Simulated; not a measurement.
# Gap series from Nb(110) / 4.0 Å vacuum / Nb(110), part 2 of 2

The current across several gaps between the same faces, first Nb(110) / 4.0 Å vacuum / Nb(110).

unnamed code; plane-wave DFT, PBE, PAW files; density and current solved under bias between two reservoirs (Landauer), atoms on ideal sites; PAW set soft_1.

So far. Step 2 (The sweep at 4.0 Å): I/V at 0.4 V is 0.4487 G0 per cell.

## Step 3: The sweep at 5.5 Å, gap 5.5 A, plane to plane

The gap changes to 5.5 Å.

The cell differs from the one that the last finished run ended in (c 64.758 → 66.258 Å).

File input.yaml:

```yaml
crystal:
  lattice:
    - [1.65315, -2.3379071506, 0.0]
    - [1.65315, 2.3379071506, 0.0]
    - [0.0, 0.0, 66.2581430127]
  atoms:
    - { symbol: Nb, position: [0.0, 0.0, 0.1056473919] }
    - { symbol: Nb, position: [0.5, 0.5, 0.1409322194] }
    - { symbol: Nb, position: [0.0, 0.0, 0.176217047] }
    - { symbol: Nb, position: [0.5, 0.5, 0.2115018746] }
    - { symbol: Nb, position: [0.0, 0.0, 0.2467867021] }
    - { symbol: Nb, position: [0.5, 0.5, 0.2820715297] }
    - { symbol: Nb, position: [0.0, 0.0, 0.3173563572] }
    - { symbol: Nb, position: [0.5, 0.5, 0.3526411848] }
    - { symbol: Nb, position: [0.0, 0.0, 0.3879260124] }
    - { symbol: Nb, position: [0.5, 0.5, 0.4232108399] }
    - { symbol: Nb, position: [0.0, 0.0, 0.4584956675] }
    - { symbol: Nb, position: [0.0, 0.0, 0.5415043325] }
    - { symbol: Nb, position: [0.5, 0.5, 0.5767891601] }
    - { symbol: Nb, position: [0.0, 0.0, 0.6120739876] }
    - { symbol: Nb, position: [0.5, 0.5, 0.6473588152] }
    - { symbol: Nb, position: [0.0, 0.0, 0.6826436428] }
    - { symbol: Nb, position: [0.5, 0.5, 0.7179284703] }
    - { symbol: Nb, position: [0.0, 0.0, 0.7532132979] }
    - { symbol: Nb, position: [0.5, 0.5, 0.7884981254] }
    - { symbol: Nb, position: [0.0, 0.0, 0.823782953] }
    - { symbol: Nb, position: [0.5, 0.5, 0.8590677806] }
    - { symbol: Nb, position: [0.0, 0.0, 0.8943526081] }
kpoints:
  mp_grid: { grid: [7, 7, 1] }
hamiltonian:
  xc: pbe
  pseudopotentials: { kind: paw, paw: { folder: soft_1 } }
scf:
  occupations: { method: fermi_dirac, width: 0.1 }
  max_iter: 80
output:
  current_voltage:
    leads: [[4, 6], [15, 17]]
    bias: [0.4, 0.8]
    kmesh: [16, 16]
    de: 0.036
    electrode_ends: [10, 11]
  write_potential: true
  write_density: true
  volumetric_format: npy
```

Command:

```bash
> dft run input.yaml --threads 4 --pin off --max-ram 15360MiB --backend cpu --events-out ev --progress --plain --runs-dir out
```

Numbers of over 12 decimals in the logs are rounded to 6 here.

The log of the run:

```text
[...]
Crystal: 22 atoms, lattice volume = 512.164 Å³
Basis set: ecut = 420 eV, 10043 PW (Γ)
Bands: 172, of which v1, the nominal top of the filled ones, is band 143 counted from 1 (142 counted from 0)
Symmetry: 8 space group operations
[...]
k-points: 16 of 49
[...]
SCF iter   1: F=—  HF=-100163.840499 eV  |F-HF|=—  |Δ(HF+E_count)|=         —  Δρ=7.77e-2  dr2=6.02e2  ethr=3.10e-3  ⟨swp⟩=7.7  Hψ=11847  notcnv=0  defer=2
[...]
SCF iter  13: F=-100147.444550 eV  HF=-100147.444550 eV  |F-HF|=4.92e-9  |Δ(HF+E_count)|=   2.30e-8  Δρ=8.90e-7  dr2=1.26e-8  ethr=3.50e-11  ⟨swp⟩=16.0  Hψ=10092  notcnv=0
SCF 1 converged in 13 iterations: F = -100147.444550 eV  dr2 = 1.26e-8
[...]
bias +0 V, iteration  1: dr2 1.15e-1 eV, mean Fermi level 12.8652 eV
bias +0 V, iteration  2: dr2 1.80e-3 eV, mean Fermi level 12.8645 eV
bias +0 V, iteration  3: dr2 4.94e-4 eV, mean Fermi level 12.8655 eV
bias +0 V, iteration  4: dr2 3.71e-5 eV, mean Fermi level 12.8654 eV
bias +0 V, iteration  5: dr2 2.29e-6 eV, mean Fermi level 12.8655 eV
bias +0 V, iteration  6: dr2 2.32e-7 eV, mean Fermi level 12.8656 eV
bias +0 V, iteration  7: dr2 1.50e-8 eV, mean Fermi level 12.8656 eV
bias +0.4 V, iteration  1: dr2 8.20e2 eV, mean Fermi level 12.8927 eV
bias +0.4 V, iteration  2: dr2 1.12e2 eV, mean Fermi level 12.8682 eV
bias +0.4 V, iteration  3: dr2 8.61e-1 eV, mean Fermi level 12.8653 eV
bias +0.4 V, iteration  4: dr2 2.67e-2 eV, mean Fermi level 12.8647 eV
bias +0.4 V, iteration  5: dr2 2.20e-3 eV, mean Fermi level 12.8648 eV
bias +0.4 V, iteration  6: dr2 3.40e-4 eV, mean Fermi level 12.8647 eV
bias +0.4 V, iteration  7: dr2 5.18e-5 eV, mean Fermi level 12.8647 eV
bias +0.4 V, iteration  8: dr2 8.89e-7 eV, mean Fermi level 12.8647 eV
bias +0.4 V, iteration  9: dr2 6.46e-7 eV, mean Fermi level 12.8647 eV
bias +0.4 V, iteration 10: dr2 2.70e-8 eV, mean Fermi level 12.8647 eV
bias +0.8 V, iteration  1: dr2 1.33e0 eV, mean Fermi level 12.8648 eV
bias +0.8 V, iteration  2: dr2 5.90e-1 eV, mean Fermi level 12.8636 eV
bias +0.8 V, iteration  3: dr2 5.45e-2 eV, mean Fermi level 12.8648 eV
bias +0.8 V, iteration  4: dr2 1.07e-2 eV, mean Fermi level 12.8649 eV
bias +0.8 V, iteration  5: dr2 4.24e-4 eV, mean Fermi level 12.8648 eV
bias +0.8 V, iteration  6: dr2 9.11e-5 eV, mean Fermi level 12.8648 eV
bias +0.8 V, iteration  7: dr2 1.02e-4 eV, mean Fermi level 12.8647 eV
bias +0.8 V, iteration  8: dr2 6.94e-6 eV, mean Fermi level 12.8648 eV
bias +0.8 V, iteration  9: dr2 2.72e-6 eV, mean Fermi level 12.8648 eV
bias +0.8 V, iteration 10: dr2 3.55e-7 eV, mean Fermi level 12.8648 eV
bias +0.8 V, iteration 11: dr2 1.05e-7 eV, mean Fermi level 12.8648 eV
bias +0.8 V, iteration 12: dr2 5.04e-9 eV, mean Fermi level 12.8648 eV
transmission: 310 of 3066 steps passed
transmission: 614 of 3066 steps passed
[...]
transmission: 3066 of 3066 steps passed
[...]
SCF converged after 13 iterations
Free energy (F): -100147.444550 eV
[...]
Internal energy: -100146.318617 eV  (E = F + TS)
E sigma→0 (E₀):  -100146.881584 eV
Entropy (-TS):   -1.125933 eV (-51.179 meV/atom)
Fermi energy:    12.862037 eV
[...]
--- Band table (eV; the first three rows and the last of 16) ---
  k-point 0: bands = [... 139 lower, 13.0600, 13.0601, 13.1419, 13.1678, 13.1702, 13.1902, 13.1902, 13.2199, ... 25 higher]
  k-point 1: bands = [... 139 lower, 12.7677, 12.7689, 12.8448, 12.8499, 12.8661, 12.9296, 12.9442, 13.0224, ... 25 higher]
  k-point 2: bands = [... 139 lower, 12.5373, 12.5731, 12.5855, 12.6528, 12.6678, 12.6711, 12.7049, 12.7544, ... 25 higher]
  k-point 15: bands = [... 139 lower, 13.7640, 13.9090, 13.9410, 14.4728, 14.5318, 14.5326, 14.5691, 14.5859, ... 25 higher]
--- Current–voltage curve ---
[...]
electrodes : end at 30.38 and 35.88 Å
  density    : 291 bands, filled at a thermal energy of 1.000e-1 eV; current at 300 K
[...]
At 0 V the conductance is 1.6582e-5 S, 2.1452e14 S/m².
```

The job ended after 19 min (4 threads of Arm Neoverse V1, shared host; peak memory 4.9 GiB; 62 min of CPU time).

This step gave:

| Item | Value |
| --- | --- |
| free energy | -100147.4445 eV |
| energy at zero smearing | -100146.8816 eV |
| Fermi energy | 12.86 eV |
| conductance at 0 V | 2.15e14 S/m² |
| conductance at 0 V per cell | 0.2140 G₀ |
| current at 0.4 V | 4.42e-6 A |
| voltage drop at 0.4 V | 0.3720 V |
| current at 0.8 V | 4.62e-6 A |
| voltage drop at 0.8 V | 0.7718 V |
| I/V at the lowest positive bias, per cell | 0.1426 G₀ |

Cell area 7.730 Å². Table of current through one cell, I by bias:

```csv
bias (V),"current through one cell, I (μA)"
0.000,0
0.400,4.42
0.800,4.62
```

Curves for up to five of the biases; the window between the two Fermi levels is ±V/2. Transmission per spin, zone mean against energy, zero at the mean Fermi level; read off at these points:

```csv
energy (eV),0 V,0.4 V,0.8 V
-0.684,-,-,0.0852
-0.648,-,-,0.0853
-0.576,-,-,0.0714
-0.540,-,-,0.0818
-0.504,-,-,0.0899
-0.432,-,0.150,0.0890
-0.396,-,0.141,0.0921
-0.360,-,0.135,0.103
-0.324,-,0.154,0.0944
-0.252,0.218,0.132,0.0738
-0.216,0.227,0.126,0.0842
-0.180,0.206,0.123,0.0840
-0.108,0.200,0.148,0.0962
-0.072,0.205,0.150,0.0856
-0.036,0.215,0.154,0.0725
0.000,0.217,0.159,0.0728
0.036,0.224,0.147,0.0635
0.072,0.223,0.148,0.0589
0.108,0.224,0.149,0.0596
0.180,0.245,0.124,0.0573
0.216,0.239,0.112,0.0387
0.252,0.216,0.0971,0.0516
0.324,-,0.0940,0.0793
0.360,-,0.0906,0.0861
0.396,-,0.0595,0.0918
0.432,-,0.0592,0.102
0.504,-,-,0.0922
0.540,-,-,0.0917
0.576,-,-,0.102
0.648,-,-,0.107
0.684,-,-,0.0987
```

Table of open channels of the leads at 0 V, zone mean by energy, zero at the Fermi level:

```csv
energy (eV),channels left,channels right
-0.288,2.25,2.25
-0.252,2.18,2.18
-0.216,2.04,2.04
-0.180,2.16,2.16
-0.144,2.14,2.14
-0.108,2.00,2.00
-0.072,1.96,1.96
-0.036,1.93,1.93
0.000,1.94,1.94
0.036,1.89,1.89
0.072,1.82,1.82
0.108,1.75,1.75
0.144,1.63,1.63
0.180,1.58,1.58
0.216,1.53,1.53
0.252,1.50,1.50
0.288,1.38,1.38
```

Hartree potential energy less that at 0 V, planar mean against z:

```csv
z (Å),0.4 V (eV),0.8 V (eV)
0,-0.0012,-3.8e-4
2,0.0821,0.166
4,0.163,0.327
6,0.202,0.405
8,0.199,0.399
10,0.198,0.398
12,0.199,0.399
14,0.199,0.399
16,0.196,0.396
18,0.188,0.387
20,0.178,0.377
22,0.181,0.378
24,0.181,0.381
26,0.187,0.385
28,0.184,0.379
30,0.180,0.363
32,0.106,0.216
34,-0.0751,-0.157
36,-0.157,-0.344
38,-0.176,-0.359
40,-0.185,-0.384
42,-0.183,-0.384
44,-0.185,-0.383
46,-0.188,-0.388
48,-0.194,-0.394
50,-0.199,-0.399
52,-0.200,-0.400
54,-0.200,-0.400
56,-0.200,-0.399
58,-0.200,-0.399
60,-0.202,-0.404
62,-0.175,-0.348
64,-0.0951,-0.189
66,-0.0120,-0.0219
```

I/V at 0.4 V is 0.1426 G0 per cell, against 0.4487 at 4 Å. The conductance at 0 V is 1.5 times that: the 0 V transmission averaged over ±0.2 eV is 0.22; the step from there to 0.14 is the change of the transmission under bias.

By hand for the two widest gaps: β = ln(0.449/0.143) / (5.5 − 4) Å = 0.764 Å⁻¹, and ħ²β²/8m = 0.9525 eV Å² × β² = 0.556 eV.

## Step 4: Differences of the sweep at 4.0 Å

This step: plane-wave DFT, PBE, PAW files; density and current solved under bias between two reservoirs (Landauer), differences of the sweep; PAW set soft_1.

Table of dI/dV by differences by bias:

```csv
bias (V),dI/dV by differences (G0 a cell)
0.200,0.449
0.600,0.0977
```

## Step 5: Differences of the sweep at 5.5 Å

The dI/dV by differences by bias:

```csv
bias (V),dI/dV by differences (G0 a cell)
0.200,0.143
0.600,0.00648
```

## Step 6: The decay with the gap

This step: plane-wave DFT, PBE, PAW files; density and current solved under bias between two reservoirs (Landauer), atoms on ideal sites; fit of ln against the gap; PAW set soft_1.

Table of conductance at 0 V by gap:

```csv
gap (Å),conductance at 0 V (S/m²)
4.000,5.4e14
5.500,2.1e14
```

The current at 0.8 V by gap:

```csv
gap (Å),current at 0.8 V (μA)
4.000,16.9
5.500,4.62
```

## Step 7: Results

```
I/V at 0.4 V, gap 4 Å                         : 0.4487 G0 per cell
I/V at 0.4 V, gap 5.5 Å                       : 0.1426 G0 per cell
decay constant β between the two widest gaps  : 0.764 Å⁻¹
apparent barrier ħ²β²/8m from the widest gaps : 0.556 eV
```

What this shows: Between the two widest gaps the current (at 0.4 V) falls by a factor of 2.1 per ångström (β = 0.76 Å⁻¹), an apparent barrier of 0.56 eV. The gaps are counted from plane to plane of nuclei. That is far under a work function; overlap of the surface potentials can't be assumed to explain it, and resonant states of the two faces may carry the current. The conductance at 0 V is 1.5 times I/V at 5.5 Å. At 5.5 Å the 0 V transmission averaged over ±0.2 eV is 0.22; the step from there to 0.14 is the change of the transmission under bias. The decay is taken from the current. At 0.8 V the share of the bias that falls between the cuts in the two leads rises from 89 % at 4 Å to 96.5 % at 5.5 Å. On every other k-point the current at 5.5 Å differs by up to 15 % (at 0.8 V), so the mesh isn't converged.

[Logs are printed without paths, hosts, clocks, repeated set-up lines and the standing remarks that a program may print on its own settings, such as how far it seeks lower states.]

[Hosts, paths, dates, database ids (printed as entryN), source tags and the programs' standing remarks are cut or masked in the printed files.]
